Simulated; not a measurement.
# Thickness series of a FeCo/CdF2/FeCo junction, part 3 of 9

How fast does the current through FeCo/CdF2/FeCo fall with each added layer? Both electrodes are FeCo B2(001) sqrt2 x sqrt2; the barrier is CdF2 fluorite(001) (Cd and Cd faces). In the first transport cell, after relaxation, the nearest pair of electrode and barrier is Fe–Cd at 2.91 Å, at a slant, at the lower face and Fe–Cd at 2.91 Å, at a slant, at the upper one. All share a net of side 3.882 Å, which strains the lower electrode by -3.4 % and the barrier by +0.0 %, against typed lattice constants near PBE's. The first steps treat the bulk electrodes alone.

PBE DFT, plane waves, PAW files (the session's first sound run).

So far. Step 3 (Relaxing the interfaces): The largest force component on a free atom ends at 0.0022 eV/Å. The work functions of the outer faces are 4.15 and 4.15 eV. Step 4 (The open system: T(E)): At the Fermi level the transmission is 0.0075 (up) and 1.6e-4 (down), as a zone mean for one spin on this coarse mesh. At the Fermi level the layers of this cell's barrier hold from 0.0018 to 0.082 states an eV and atom. In the worse lead the potential repeats within 8 meV, which the program lets pass.

The structure was built from a prototype and need not be the compound's stable phase.

## (5) Conductance, atomic planes in the barrier 5, gap between the electrodes 9.82 Å

Level of this step: PBE DFT, plane waves, PAW files; ballistic transmission by layer matching between semi-infinite leads.

System of this step: FeCo/CdF2/FeCo. The cell holds 59 atoms: 28 Fe, 24 Co, 3 Cd and 4 F. Its edges and angles: a = 3.882 Å, b = 3.882 Å, c = 59.531 Å, α = 90.0°, β = 90.0°, γ = 90.0°. Regions: left electrode, 26 atoms (14 Fe and 12 Co); barrier, 7 atoms (3 Cd and 4 F); right electrode, 26 atoms (14 Fe and 12 Co). Vacuum lies along c.

The conductance needs T(E) within ten thermal energies of the Fermi level, on steps under 1.5 kT, and a finer mesh (18×18), since the current can rest on few wavevectors.

File input.yaml:

```yaml
crystal:
  lattice:
    - [3.882, 0.0, 0.0]
    - [0.0, 3.882, 0.0]
    - [0.0, 0.0, 59.5310738165]
  atoms:
    - { symbol: Fe, position: [0.0, 0.0, 0.1175856498], spin: 2.4 }
    - { symbol: Fe, position: [0.5, 0.5, 0.1175856498], spin: 2.4 }
    - { symbol: Co, position: [0.5, 0.0, 0.1426143217], spin: 1.7 }
    - { symbol: Co, position: [0.0, 0.5, 0.1426143217], spin: 1.7 }
    - { symbol: Fe, position: [0.0, 0.0, 0.1676429936], spin: 2.4 }
    - { symbol: Fe, position: [0.5, 0.5, 0.1676429936], spin: 2.4 }
    - { symbol: Co, position: [0.5, 0.0, 0.1926716655], spin: 1.7 }
    - { symbol: Co, position: [0.0, 0.5, 0.1926716655], spin: 1.7 }
    - { symbol: Fe, position: [0.0, 0.0, 0.2177003374], spin: 2.4 }
    - { symbol: Fe, position: [0.5, 0.5, 0.2177003374], spin: 2.4 }
    - { symbol: Co, position: [0.5, 0.0, 0.2427290093], spin: 1.7 }
    - { symbol: Co, position: [0.0, 0.5, 0.2427290093], spin: 1.7 }
    - { symbol: Fe, position: [0.0, 0.0, 0.2677576812], spin: 2.4 }
    - { symbol: Fe, position: [0.5, 0.5, 0.2677576812], spin: 2.4 }
    - { symbol: Co, position: [0.5, 0.0, 0.292786353], spin: 1.7 }
    - { symbol: Co, position: [0.0, 0.5, 0.292786353], spin: 1.7 }
    - { symbol: Fe, position: [0.0, 0.0, 0.3178150249], spin: 2.4 }
    - { symbol: Fe, position: [0.5, 0.5, 0.3178150249], spin: 2.4 }
    - { symbol: Co, position: [0.5, 0.0, 0.3428436968], spin: 1.7 }
    - { symbol: Co, position: [0.0, 0.5, 0.3428436968], spin: 1.7 }
    - { symbol: Fe, position: [0.0, 0.0, 0.3678723687], spin: 2.4 }
    - { symbol: Fe, position: [0.5, 0.5, 0.3678723687], spin: 2.4 }
    - { symbol: Co, position: [0.5, 0.0, 0.3929010406], spin: 1.7 }
    - { symbol: Co, position: [0.0, 0.5, 0.3929010406], spin: 1.7 }
    - { symbol: Fe, position: [0.0, 0.0, 0.4175310668], spin: 2.4 }
    - { symbol: Fe, position: [0.5, 0.5, 0.4175310668], spin: 2.4 }
    - { symbol: Cd, position: [0.5, 0.0, 0.4539846326] }
    - { symbol: F, position: [0.0, 0.0, 0.4768884092] }
    - { symbol: F, position: [0.5, 0.5, 0.4768884092] }
    - { symbol: Cd, position: [0.0, 0.5, 0.4999999966] }
    - { symbol: F, position: [0.5, 0.5, 0.5231115808] }
    - { symbol: F, position: [0.0, 0.0, 0.5231115808] }
    - { symbol: Cd, position: [0.5, 0.0, 0.5460153609] }
    - { symbol: Fe, position: [0.0, 0.0, 0.5824689357], spin: 2.4 }
    - { symbol: Fe, position: [0.5, 0.5, 0.5824689357], spin: 2.4 }
    - { symbol: Co, position: [0.5, 0.0, 0.6070989594], spin: 1.7 }
    - { symbol: Co, position: [0.0, 0.5, 0.6070989594], spin: 1.7 }
    - { symbol: Fe, position: [0.0, 0.0, 0.6321276313], spin: 2.4 }
    - { symbol: Fe, position: [0.5, 0.5, 0.6321276313], spin: 2.4 }
    - { symbol: Co, position: [0.5, 0.0, 0.6571563032], spin: 1.7 }
    - { symbol: Co, position: [0.0, 0.5, 0.6571563032], spin: 1.7 }
    - { symbol: Fe, position: [0.0, 0.0, 0.6821849751], spin: 2.4 }
    - { symbol: Fe, position: [0.5, 0.5, 0.6821849751], spin: 2.4 }
    - { symbol: Co, position: [0.5, 0.0, 0.707213647], spin: 1.7 }
    - { symbol: Co, position: [0.0, 0.5, 0.707213647], spin: 1.7 }
    - { symbol: Fe, position: [0.0, 0.0, 0.7322423188], spin: 2.4 }
    - { symbol: Fe, position: [0.5, 0.5, 0.7322423188], spin: 2.4 }
    - { symbol: Co, position: [0.5, 0.0, 0.7572709907], spin: 1.7 }
    - { symbol: Co, position: [0.0, 0.5, 0.7572709907], spin: 1.7 }
    - { symbol: Fe, position: [0.0, 0.0, 0.7822996626], spin: 2.4 }
    - { symbol: Fe, position: [0.5, 0.5, 0.7822996626], spin: 2.4 }
    - { symbol: Co, position: [0.5, 0.0, 0.8073283345], spin: 1.7 }
    - { symbol: Co, position: [0.0, 0.5, 0.8073283345], spin: 1.7 }
    - { symbol: Fe, position: [0.0, 0.0, 0.8323570064], spin: 2.4 }
    - { symbol: Fe, position: [0.5, 0.5, 0.8323570064], spin: 2.4 }
    - { symbol: Co, position: [0.5, 0.0, 0.8573856783], spin: 1.7 }
    - { symbol: Co, position: [0.0, 0.5, 0.8573856783], spin: 1.7 }
    - { symbol: Fe, position: [0.0, 0.0, 0.8824143502], spin: 2.4 }
    - { symbol: Fe, position: [0.5, 0.5, 0.8824143502], spin: 2.4 }
magnetization:
  spin_polarized: true
kpoints:
  mp_grid: { grid: [8, 8, 1] }
scf:
  occupations: { method: fermi_dirac, width: 0.1 }
  max_iter: 150
hamiltonian:
  xc: pbe
output:
  transmission:
    kmesh: [18, 18]
    e_range: [-0.26, 0.27]
    de: 0.0375
    leads: [[10, 14], [45, 49]]
```

Command:

```console
> dft run input.yaml --threads 8 --pin off --max-ram 40960MiB --backend cuda --events-out ev --progress --plain --runs-dir out
```

Numbers of over 12 decimals in the logs are rounded to 6 here.

The program printed:

```text
[...]
Crystal: 59 atoms, lattice volume = 897.129 Å³
Basis set: ecut = 420 eV, 17703 PW (Γ)
Bands: 632, of which v1, the nominal top of the filled ones, is band 472 counted from 1 (471 counted from 0)
Symmetry: 16 space group operations
[...]
k-points: 15 of 64
[...]
Starting moments: Σ|m| = 108 μB on 52 of 59 sites
[...]
SCF iter   1: F=—  HF=-276467.831897 eV  |F-HF|=—  |Δ(HF+E_count)|=         —  Δρ=1.01e-1 (↑3.52e-2 ↓1.01e-1)  dr2=1.83e2  dr2_m=2.99e1  M=121.504 μB ∫|m|=123.361 μB  β_m=0.30  ethr=3.10e-3  ⟨swp⟩=6.5  Hψ=75703  notcnv=0  defer=1165
[...]
SCF iter   6: F=—  HF=-276475.134451 eV  |F-HF|=—  |Δ(HF+E_count)|=   2.17e-1  Δρ=2.03e-3 (↑1.99e-3 ↓2.03e-3)  dr2=1.30e-1  dr2_m=1.66e-2  M=118.973 μB ∫|m|=125.391 μB  β_m=0.72  ethr=4.93e-5  ⟨swp⟩=2.0  Hψ=31781  notcnv=0  defer=2299
[...]
SCF iter  15: F=—  HF=-276475.234151 eV  |F-HF|=—  |Δ(HF+E_count)|=   1.47e-7  Δρ=1.28e-6 (↑1.28e-6 ↓1.25e-6)  dr2=1.50e-7  dr2_m=8.53e-9  M=118.681 μB ∫|m|=125.401 μB  β_m=0.78  ethr=1.10e-10  ⟨swp⟩=2.5  Hψ=32208  notcnv=0  defer=2299
[...]
SCF 1 converged in 17 iterations: F = -276475.234151 eV  dr2 = 1.28e-8
[...]
SCF converged after 17 iterations
[...]
--- Transmission ---
  basis      : 137 plane waves across, 47 finite elements along
  points     : 55, standing for a mesh of 18 x 18
  on the GPU : 55 up, 55 down of these points
  filling    : by the input's occupations and mesh, since the crystals that have channels conduct as metals do. If one of these is a semiconductor, that mesh has misplaced its level
[...]
filled         : 47.2 meV under the level at which it is neutral
    channels       : 1.929012e0 up, 1.515432e0 down
    conductance    : 8.8192e14 S/m² at 300 K; may be off by some 0.0 % by where its bands' edges are placed, 3.1 % from the k-mesh, 8.4 % from the distance to neutral
    slowest decay  : 0.0799 /Å at (0.3333, 0.2222)
[...]
filled         : 46.4 meV under the level at which it is neutral
    channels       : 1.929012e0 up, 1.515432e0 down
[...]
slowest decay  : 0.0761 /Å at (0.3333, 0.2222)
  junction   : crystal 0 to crystal 1, 15.89 to 43.54 Å
    transmission   : 1.924072e-2 up, 9.119388e-4 down
    conductance    : 6.2071e12 S/m² at 300 K (5.6240e12 on every other point, 6.6541e12 on every other energy)
    error estimate : 7.2 % from the energy spacing and 13.4 % from band edges of the leads and from resonances (wavevectors taken as independent; lower de), 11.5 % from the k-mesh, 11.0 % from the steps of its leads' Hamiltonians or their offsets (lay more layers), 19.7 % from the distance to neutral
    resistance     : 1.5965e-1 Ω µm² beyond half of each lead's own
```

Elapsed: 1.9 min, on 1 × NVIDIA GB200 with 8 threads of Arm Neoverse V2, shared host; peak memory 2.5 GiB.

This step gave:

```
free energy                                   : -276475.2342 eV
Fermi energy                                  : 12.55 eV
transmission at the Fermi level, spin up      : 0.01924
transmission at the Fermi level, spin down    : 9.12e-4
ballistic conductance of the lower lead       : 8.82e14 S/m²
ballistic conductance of the upper lead       : 8.83e14 S/m²
junction conductance                          : 6.21e12 S/m²
error estimates by source, in the log's order : 7.2, 13.4, 11.5, 11, 19.7 %
resistance-area product beyond the leads      : 0.1596 Ω um²
```

Each spin. Table of transmission, zone mean by energy, zero at the Fermi level:

| energy (eV) | transmission, up | transmission, down |
| --- | --- | --- |
| -0.260 | 0.0281 | 3.2e-4 |
| -0.223 | 0.0162 | 0.00181 |
| -0.185 | 0.0166 | 2.6e-4 |
| -0.147 | 0.0169 | 0.00107 |
| -0.110 | 0.0183 | 7.7e-4 |
| -0.072 | 0.0187 | 7.3e-4 |
| -0.035 | 0.0213 | 8.9e-4 |
| 0.003 | 0.0192 | 9.1e-4 |
| 0.040 | 0.0204 | 0.00452 |
| 0.077 | 0.0217 | 0.00792 |
| 0.115 | 0.0232 | 0.0321 |
| 0.152 | 0.0238 | 0.0155 |
| 0.190 | 0.0251 | 0.0336 |
| 0.228 | 0.0339 | 0.0283 |
| 0.265 | 0.0276 | 0.0245 |

Each spin. The open channels, zone mean by energy, zero at the Fermi level:

| energy (eV) | lower lead, up | upper lead, up | lower lead, down | upper lead, down |
| --- | --- | --- | --- | --- |
| -0.260 | 1.84 | 1.84 | 0.716 | 0.716 |
| -0.223 | 1.85 | 1.85 | 0.728 | 0.728 |
| -0.185 | 1.87 | 1.87 | 0.790 | 0.790 |
| -0.147 | 1.89 | 1.89 | 0.910 | 0.910 |
| -0.110 | 1.88 | 1.88 | 0.935 | 0.935 |
| -0.072 | 1.94 | 1.94 | 1.16 | 1.16 |
| -0.035 | 1.88 | 1.88 | 1.33 | 1.32 |
| 0.003 | 1.93 | 1.93 | 1.51 | 1.51 |
| 0.040 | 1.98 | 1.98 | 1.68 | 1.68 |
| 0.077 | 1.98 | 1.98 | 2.00 | 2.00 |
| 0.115 | 1.99 | 1.99 | 2.21 | 2.23 |
| 0.152 | 2.05 | 2.05 | 2.43 | 2.43 |
| 0.190 | 2.06 | 2.06 | 2.45 | 2.45 |
| 0.228 | 2.05 | 2.05 | 2.90 | 2.90 |
| 0.265 | 2.08 | 2.08 | 3.05 | 3.03 |

Transmission over k1 and k2. At 0.0025 eV from the Fermi level, spin up.

Values, 12 rows by 16 columns, each cell a mean:
```
0.001 0.001 0.003 0.003 0.005 0.006 0.006 0.005 0.005 0.005 0.006 0.006 0.004 0.003 0.002 0.001
0.002 0.003 0.004 0.005 0.006 0.007 0.005 0.003 0.003 0.003 0.006 0.007 0.006 0.005 0.004 0.003
0.003 0.004 0.005 0.008 0.011 0.015 0.019 0.022 0.023 0.022 0.018 0.014 0.010 0.007 0.004 0.004
0.003 0.005 0.008 0.009 0.016 0.025 0.037 0.048 0.053 0.047 0.036 0.024 0.015 0.009 0.008 0.005
0.003 0.005 0.006 0.008 0.023 0.043 0.072 0.104 0.119 0.101 0.068 0.040 0.022 0.007 0.007 0.005
0.003 0.005 0.005 0.008 0.026 0.052 0.092 0.140 0.163 0.135 0.088 0.049 0.025 0.006 0.006 0.004
0.003 0.005 0.006 0.008 0.024 0.046 0.079 0.116 0.134 0.112 0.075 0.043 0.023 0.006 0.006 0.005
0.003 0.005 0.007 0.009 0.019 0.032 0.050 0.068 0.076 0.066 0.048 0.031 0.018 0.008 0.008 0.005
0.003 0.005 0.007 0.008 0.012 0.017 0.022 0.027 0.028 0.026 0.022 0.016 0.011 0.008 0.006 0.005
0.003 0.003 0.004 0.006 0.008 0.009 0.008 0.006 0.006 0.006 0.008 0.009 0.008 0.006 0.004 0.003
0.001 0.002 0.003 0.003 0.005 0.007 0.007 0.007 0.007 0.007 0.007 0.007 0.005 0.003 0.003 0.001
0.000 0.001 0.002 0.003 0.004 0.004 0.003 0.003 0.003 0.003 0.003 0.004 0.004 0.003 0.002 0.001
```
Columns: k1 (b1) from -0.5 to 0.444; rows upwards: k2 (b2) from -0.5 to 0.444.

Transmission over k1 and k2. At 0.0025 eV from the Fermi level, spin dn; zeros and values more than six decades under the largest are shown at that floor.

log10 of the mean of each cell; the least values stand at a floor. Values, 12 rows by 16 columns:
```
-4.3 -3.7 -3.1 -2.7 -2.9 -4.0 -8.1 -8.1 -8.1 -8.1 -8.1 -3.9 -2.8 -2.8 -3.2 -3.8
-3.8 -3.1 -2.6 -2.5 -2.9 -4.3 -8.1 -8.1 -8.1 -8.1 -8.1 -4.2 -2.8 -2.5 -2.6 -3.1
-4.2 -2.9 -2.5 -2.8 -2.5 -2.5 -3.0 -4.0 -5.4 -3.8 -2.9 -2.5 -2.5 -2.9 -2.4 -3.0
-5.2 -4.1 -4.0 -3.3 -2.4 -2.3 -2.8 -3.6 -4.9 -3.5 -2.7 -2.3 -2.4 -3.4 -3.9 -4.1
-8.1 -8.1 -8.1 -4.1 -3.3 -3.1 -2.6 -2.9 -4.0 -2.8 -2.6 -3.1 -3.4 -4.2 -8.1 -8.1
-8.1 -8.1 -8.1 -5.5 -4.8 -4.4 -3.6 -3.5 -4.4 -3.5 -3.6 -4.4 -4.8 -5.6 -8.1 -8.1
-8.1 -8.1 -8.1 -4.3 -3.6 -3.4 -2.8 -3.0 -4.0 -2.9 -2.8 -3.4 -3.6 -4.4 -8.1 -8.1
-8.1 -8.1 -8.1 -4.0 -2.5 -2.5 -2.7 -3.2 -4.3 -3.1 -2.7 -2.5 -2.6 -4.2 -8.1 -8.1
-4.4 -3.1 -2.8 -2.8 -2.4 -2.3 -2.8 -3.9 -5.2 -3.7 -2.7 -2.3 -2.4 -2.9 -2.7 -3.2
-3.9 -2.8 -2.5 -2.6 -2.9 -3.4 -4.1 -4.8 -6.1 -4.6 -4.1 -3.3 -2.9 -2.6 -2.4 -3.0
-4.1 -3.5 -3.0 -2.5 -2.7 -3.9 -8.1 -8.1 -8.1 -8.1 -8.1 -3.8 -2.6 -2.6 -3.0 -3.6
-4.9 -4.2 -3.7 -3.6 -3.8 -4.7 -8.1 -8.1 -8.1 -8.1 -8.1 -4.6 -3.8 -3.5 -3.7 -4.3
```
Columns: k1 (b1) from -0.5 to 0.444; rows upwards: k2 (b2) from -0.5 to 0.444.

G = 6.2e12 S/m² (1/G = 0.161 Ω µm²). The largest error estimate is 20 %, from the leads' distance from neutrality. In the worse lead the potential repeats within 8 meV, which the program lets pass, though it still puts 11 % of error on the junction's conductance through them. By hand, Landauer's formula with T at one energy: G = (e²/h) ΣT / A = 3.874e-5 S × 0.0202 / 15.07 Å² = 5.2e12 S/m², with T summed over both spins. The printed value averages T over the Fermi window and is 1.2 times this.

(Continued in part 4 of 9.)

[Logs are printed without paths, hosts, clocks, repeated set-up lines and the standing remarks that a program may print on its own settings, such as how far it seeks lower states.]

[Hosts, paths, dates, database ids (printed as entryN), source tags and the programs' standing remarks are cut or masked in the printed files.]
